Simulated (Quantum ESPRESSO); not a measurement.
## MgS (Niningerite): phonons by linear response

Wanted: phonon bands, density of states and zone-centre response of MgS (Niningerite).

Program: Quantum ESPRESSO 7.5. Level of theory: DFT LDA, scalar-relativistic, plane waves, PseudoDojo norm-conserving pseudopotentials. Results are calculated unless marked as measured.

## 1. Starting point

The structure is cubic, space group Fm-3m (No. 225). Conventional cell: a = 5.203 Å, b = 5.203 Å, c = 5.203 Å, α = 90.00°, β = 90.00°, γ = 90.00°. Nearest to Mg lie 6 S at 2.60 Å. Nearest to S lie 6 Mg at 2.60 Å. Farther neighbours and most contacts between anions are not listed.

## 2. A probe with smearing

A cheap run with smearing and empty bands tells whether the crystal has a gap, which decides between fixed occupations and smearing later on.

probe.in reads:

```
&control
   calculation = 'scf'
   prefix = 'x'
   outdir = './tmp'
   pseudo_dir = './pseudo'
   tprnfor = .true.
   tstress = .true.
   verbosity = 'high'
/
&system
   ibrav = 0
   nat = 2
   ntyp = 2
   ecutwfc = 92.0
   occupations = 'smearing'
   smearing = 'gaussian'
   degauss = 0.01
/
&electrons
   conv_thr = 1.0d-07
   mixing_beta = 0.7
   electron_maxstep = 100
/
ATOMIC_SPECIES
 Mg     24.3050  Mg.upf
 S      32.0600  S.upf
CELL_PARAMETERS angstrom
    -2.601650000    0.000000000    2.601650000
     0.000000000    2.601650000    2.601650000
    -2.601650000    2.601650000    0.000000000
ATOMIC_POSITIONS crystal
 Mg     0.000000000   0.000000000   0.000000000
 S      0.500000000   0.500000000   0.500000000
K_POINTS automatic
 6 6 6 0 0 0
```

Started as:

```bash
> OMP_NUM_THREADS=1 mpirun -n 4 pw.x -nk 4 -in probe.in > probe.out
```

What it wrote:

```text
[banners, grids, parts of the stress and lines that vanish by symmetry left out]
Program PWSCF v.7.5
     Message from routine setup:
     using ibrav=0 with symmetry is DISCOURAGED, use correct ibrav instead
[...]
kinetic-energy cutoff     =      92.0000  Ry
     charge density cutoff     =     368.0000  Ry
     scf convergence threshold =      1.0E-07
[...]
Exchange-correlation= SLA  PW   NOGX NOGC
                           (   1   4   0   0   0   0   0)
[...]
48 Sym. Ops., with inversion, found
[...]
(     0          1          0      )
                  (     0          0          1      )
[...]
(  0.0000000  1.0000000  0.0000000 )
                  ( -0.0000000 -0.0000000  1.0000000 )
[...]
(     1          0         -1      )
                  (     0          0         -1      )
[...]
( -0.0000000 -1.0000000 -0.0000000 )
[...]
(     0          1         -1      )
                  (     0          1          0      )
[...]
( -1.0000000  0.0000000  0.0000000 )
                  (  0.0000000  1.0000000 -0.0000000 )
[...]
number of k points=    16  Gaussian smearing, width (Ry)=  0.0100
[...]
End of self-consistent calculation
[...]
the Fermi energy is     7.9958 ev
!    total energy              =    -140.89757719 Ry
[...]
convergence has been achieved in   6 iterations
[...]
atom    1 type  1   force =     0.00000000    0.00000000   -0.00000000
     atom    2 type  2   force =     0.00000000    0.00000000    0.00000000
[...]
Total force =     0.000000     Total SCF correction =     0.000000
[...]
total   stress  (Ry/bohr**3)                   (kbar)     P=      -31.38
[...]
XML data file, charge density, pseudopotentials, collected wavefunctions

   JOB DONE.
```

The job ended after 5.7 s (4 MPI ranks of Intel Xeon at 2.70GHz, shared host).

Numbers from this step:

| Quantity | Value |
| --- | --- |
| volume per atom | 17.61 Å³ |
| pressure | -3.138 GPa |
| gap on the k-mesh | 2.559 eV |

A gap of 2.6 eV opens on this mesh, so the crystal is taken as an insulator; the start stands at -3.1 GPa.

## 3. Relaxing the cell and atoms

The relaxation runs at a cutoff a fifth above that of the response, since stress converges more slowly with the basis than frequencies do. Forces and stress are brought to rest with tight thresholds.

relax.in reads:

```
&control
   calculation = 'vc-relax'
   prefix = 'x'
   outdir = './tmp'
   pseudo_dir = './pseudo'
   tprnfor = .true.
   tstress = .true.
   forc_conv_thr = 2.0d-05
   etot_conv_thr = 1.0d-07
   nstep = 40
/
&system
   ibrav = 0
   nat = 2
   ntyp = 2
   ecutwfc = 110
   occupations = 'fixed'
   nbnd = 10
/
&electrons
   conv_thr = 1.0d-11
   mixing_beta = 0.7
   electron_maxstep = 100
/
&ions
/
&cell
   press_conv_thr = 0.2
/
ATOMIC_SPECIES
 Mg     24.3050  Mg.upf
 S      32.0600  S.upf
CELL_PARAMETERS angstrom
    -2.601650000    0.000000000    2.601650000
     0.000000000    2.601650000    2.601650000
    -2.601650000    2.601650000    0.000000000
ATOMIC_POSITIONS crystal
 Mg     0.000000000   0.000000000   0.000000000
 S      0.500000000   0.500000000   0.500000000
K_POINTS automatic
 8 8 8 0 0 0
```

Started as:

```bash
> OMP_NUM_THREADS=1 mpirun -n 4 pw.x -nk 4 -in relax.in > relax.out
```

What it wrote:

```text
[banners, grids, parts of the stress and lines that vanish by symmetry left out]
[banner, memory and clock lines left out]
Program PWSCF v.7.5

[...]
kinetic-energy cutoff     =     110.0000  Ry
     charge density cutoff     =     440.0000  Ry
     scf convergence threshold =      1.0E-11
[...]
energy convergence thresh.=      1.0E-07
     force convergence thresh. =      2.0E-05
     press convergence thresh. =      2.0E-01
     Exchange-correlation= SLA  PW   NOGX NOGC
                           (   1   4   0   0   0   0   0)
[...]
48 Sym. Ops., with inversion, found
[...]
number of k points=    29
[...]
End of self-consistent calculation
[...]
highest occupied, lowest unoccupied level (ev):     6.1685    8.7304
!    total energy              =    -140.89782270 Ry
[...]
convergence has been achieved in  10 iterations
[...]
atom    1 type  1   force =    -0.00000000    0.00000000    0.00000000
     atom    2 type  2   force =    -0.00000000    0.00000000   -0.00000000
     Total force =     0.000000     Total SCF correction =     0.000000
[...]
total   stress  (Ry/bohr**3)                   (kbar)     P=      -31.67
[...]
number of bfgs steps    =   0
[...]
CELL_PARAMETERS (angstrom)
[...]
ATOMIC_POSITIONS (crystal)
Mg               0.0000000000       -0.0000000000        0.0000000000
S                0.5000000000        0.5000000000        0.5000000000
[...]
New effective cutoffs (rho, wfc):  444.12  111.19
[...]
End of self-consistent calculation
[...]
highest occupied, lowest unoccupied level (ev):     6.3567    8.9524
!    total energy              =    -140.89849471 Ry
[...]
convergence has been achieved in   6 iterations
[...]
atom    1 type  1   force =     0.00000000    0.00000000    0.00000000
     atom    2 type  2   force =     0.00000000    0.00000000    0.00000000
     Total force =     0.000000     Total SCF correction =     0.000000
[...]
total   stress  (Ry/bohr**3)                   (kbar)     P=      -19.98
[...]
number of bfgs steps    =   1
[...]
CELL_PARAMETERS (angstrom)
[...]
ATOMIC_POSITIONS (crystal)
Mg               0.0000000000        0.0000000000        0.0000000000
S                0.5000000000        0.5000000000        0.5000000000
[...]
New effective cutoffs (rho, wfc):  451.42  113.01
[...]
End of self-consistent calculation
[...]
highest occupied, lowest unoccupied level (ev):     6.6474    9.2934
!    total energy              =    -140.89890013 Ry
[...]
convergence has been achieved in   8 iterations
[...]
atom    1 type  1   force =    -0.00000000    0.00000000   -0.00000000
     atom    2 type  2   force =     0.00000000   -0.00000000    0.00000000
     Total force =     0.000000     Total SCF correction =     0.000000
[...]
total   stress  (Ry/bohr**3)                   (kbar)     P=       -0.74
[...]
number of bfgs steps    =   2
[...]
CELL_PARAMETERS (angstrom)
[...]
ATOMIC_POSITIONS (crystal)
[...]
New effective cutoffs (rho, wfc):  451.70  113.08
[...]
End of self-consistent calculation
[...]
highest occupied, lowest unoccupied level (ev):     6.6586    9.3065
!    total energy              =    -140.89890064 Ry
[...]
convergence has been achieved in   6 iterations
[...]
atom    1 type  1   force =    -0.00000000   -0.00000000   -0.00000000
     atom    2 type  2   force =     0.00000000    0.00000000    0.00000000
     Total force =     0.000000     Total SCF correction =     0.000000
[...]
total   stress  (Ry/bohr**3)                   (kbar)     P=        0.03
[...]
number of bfgs steps    =   3
[...]
small trust_radius: resetting bfgs history
[...]
CELL_PARAMETERS (angstrom)
[...]
ATOMIC_POSITIONS (crystal)
[...]
New effective cutoffs (rho, wfc):  451.70  113.08
[...]
End of self-consistent calculation
[...]
highest occupied, lowest unoccupied level (ev):     6.6584    9.3063
!    total energy              =    -140.89890064 Ry
[...]
convergence has been achieved in   3 iterations
[...]
atom    1 type  1   force =     0.00000000    0.00000000   -0.00000000
     atom    2 type  2   force =    -0.00000000   -0.00000000   -0.00000000
     Total force =     0.000000     Total SCF correction =     0.000000
[...]
total   stress  (Ry/bohr**3)                   (kbar)     P=        0.02
[...]
bfgs converged in   5 scf cycles and   4 bfgs steps
[...]
End of BFGS Geometry Optimization
     Final enthalpy           =    -140.8989006431 Ry
     File ./tmp/x.bfgs deleted, as requested
[...]
CELL_PARAMETERS (angstrom)
[...]
ATOMIC_POSITIONS (crystal)
Mg              -0.0000000000       -0.0000000000        0.0000000000
S                0.5000000000        0.5000000000        0.5000000000
[...]
Final scf calculation at the relaxed structure.
[...]
kinetic-energy cutoff     =     110.0000  Ry
     charge density cutoff     =     440.0000  Ry
     scf convergence threshold =      1.0E-13
[...]
press convergence thresh. =      2.0E-01
     Exchange-correlation= SLA  PW   NOGX NOGC
                           (   1   4   0   0   0   0   0)
[...]
48 Sym. Ops., with inversion, found
[...]
number of k points=    29
[...]
c_bands:  1 eigenvalues not converged
     c_bands:  1 eigenvalues not converged
     c_bands:  1 eigenvalues not converged
[...]
End of self-consistent calculation
[...]
highest occupied, lowest unoccupied level (ev):     6.6585    9.3063
!    total energy              =    -140.89889877 Ry
[...]
convergence has been achieved in  12 iterations
[...]
atom    1 type  1   force =    -0.00000000   -0.00000000   -0.00000000
     atom    2 type  2   force =     0.00000000    0.00000000    0.00000000
     Total force =     0.000000     Total SCF correction =     0.000000
[...]
total   stress  (Ry/bohr**3)                   (kbar)     P=        0.03
[...]
XML data file, charge density, pseudopotentials, collected wavefunctions
```

Wall time 39 s (4 MPI ranks); 2.6 min of CPU time.

Relaxation path:

```
step  energy less that of the first step (eV)  largest force (eV/Å)  pressure (GPa)  volume (Å³)
   1                                   0.0000                0.0000           -3.17        35.22
   2                                  -0.0091                0.0000           -2.00        34.65
   3                                  -0.0147                0.0000           -0.07        33.82
   4                                  -0.0147                0.0000            0.00        33.79
   5                                  -0.0147                0.0000            0.00        33.79
   6                                  -0.0146                0.0000            0.00        33.79
```

```
conventional cell, symmetrised  before  after  change
                         a (Å)   5.203  5.132  -1.4 %
                         b (Å)   5.203  5.132  -1.4 %
                         c (Å)   5.203  5.132  -1.4 %
              volume (Å³/atom)   17.61  16.89  -4.1 %
```

The relaxed structure:

```xyz
2
Lattice="-2.5659 0.0000 2.5659 0.0000 2.5659 2.5659 -2.5659 2.5659 0.0000" Properties=species:S:1:pos:R:3 pbc="T T T"
Mg    0.0000    0.0000    0.0000
S    -2.5659    2.5659    2.5659
```

The last row of the table of steps is pw.x's closing run on a basis chosen anew for the final cell, so its energy can jump.

Numbers from this step:

```yaml
volume_per_atom: 16.89 Å³
pressure: 0.003000 GPa
gap_on_the_k_mesh: 2.648 eV
```

The volume changes by -4.1 % from the cell with which this run began.

## 4. Ground state

Perturbation theory inherits every error of the wavefunctions, so the threshold is set near the limit of the arithmetic. With a gap, occupations are fixed, which also allows the response to an electric field.

scf.in reads:

```
&control
   calculation = 'scf'
   prefix = 'x'
   outdir = './tmp'
   pseudo_dir = './pseudo'
   tprnfor = .true.
   tstress = .true.
/
&system
   ibrav = 0
   nat = 2
   ntyp = 2
   ecutwfc = 92.0
   occupations = 'fixed'
   nbnd = 10
/
&electrons
   conv_thr = 1.0d-12
   mixing_beta = 0.7
   electron_maxstep = 100
/
ATOMIC_SPECIES
 Mg     24.3050  Mg.upf
 S      32.0600  S.upf
CELL_PARAMETERS angstrom
    -2.565863873    0.000000000    2.565863873
     0.000000000    2.565863873    2.565863873
    -2.565863873    2.565863873    0.000000000
ATOMIC_POSITIONS crystal
 Mg     0.000000000   0.000000000   0.000000000
 S      0.500000000   0.500000000   0.500000000
K_POINTS automatic
 8 8 8 0 0 0
```

Started as:

```bash
> OMP_NUM_THREADS=1 mpirun -n 4 pw.x -nk 4 -in scf.in > scf.out
```

What it wrote:

```text
[banners, grids, parts of the stress and lines that vanish by symmetry left out]
[banner, memory and clock lines left out]
Program PWSCF v.7.5

[...]
kinetic-energy cutoff     =      92.0000  Ry
     charge density cutoff     =     368.0000  Ry
     scf convergence threshold =      1.0E-12
[...]
Exchange-correlation= SLA  PW   NOGX NOGC
                           (   1   4   0   0   0   0   0)
[...]
48 Sym. Ops., with inversion, found
[...]
number of k points=    29
[...]
End of self-consistent calculation
[...]
highest occupied, lowest unoccupied level (ev):     6.6585    9.3064
!    total energy              =    -140.89887738 Ry
[...]
convergence has been achieved in  11 iterations
[...]
atom    1 type  1   force =    -0.00000000   -0.00000000   -0.00000000
     atom    2 type  2   force =    -0.00000000    0.00000000   -0.00000000
     Total force =     0.000000     Total SCF correction =     0.000000
[...]
total   stress  (Ry/bohr**3)                   (kbar)     P=       -0.03
[...]
XML data file, charge density, pseudopotentials, collected wavefunctions
```

Elapsed: 14 s, on 4 MPI ranks; 54 s of CPU time.

This step gave:

```
pressure : -0.003000 GPa
```

The cell stands at -0.0030 GPa, close enough for phonons.

[end of part 1 of 5]

[Host names and launcher messages were left out of these logs when they were recorded.]

[Logs are printed without paths, hosts, clocks, repeated set-up lines and the standing remarks that a program may print on its own settings, such as how far it seeks lower states.]

[Hosts, paths, dates, database ids (printed as entryN), source tags and the programs' standing remarks are cut or masked in the printed files.]
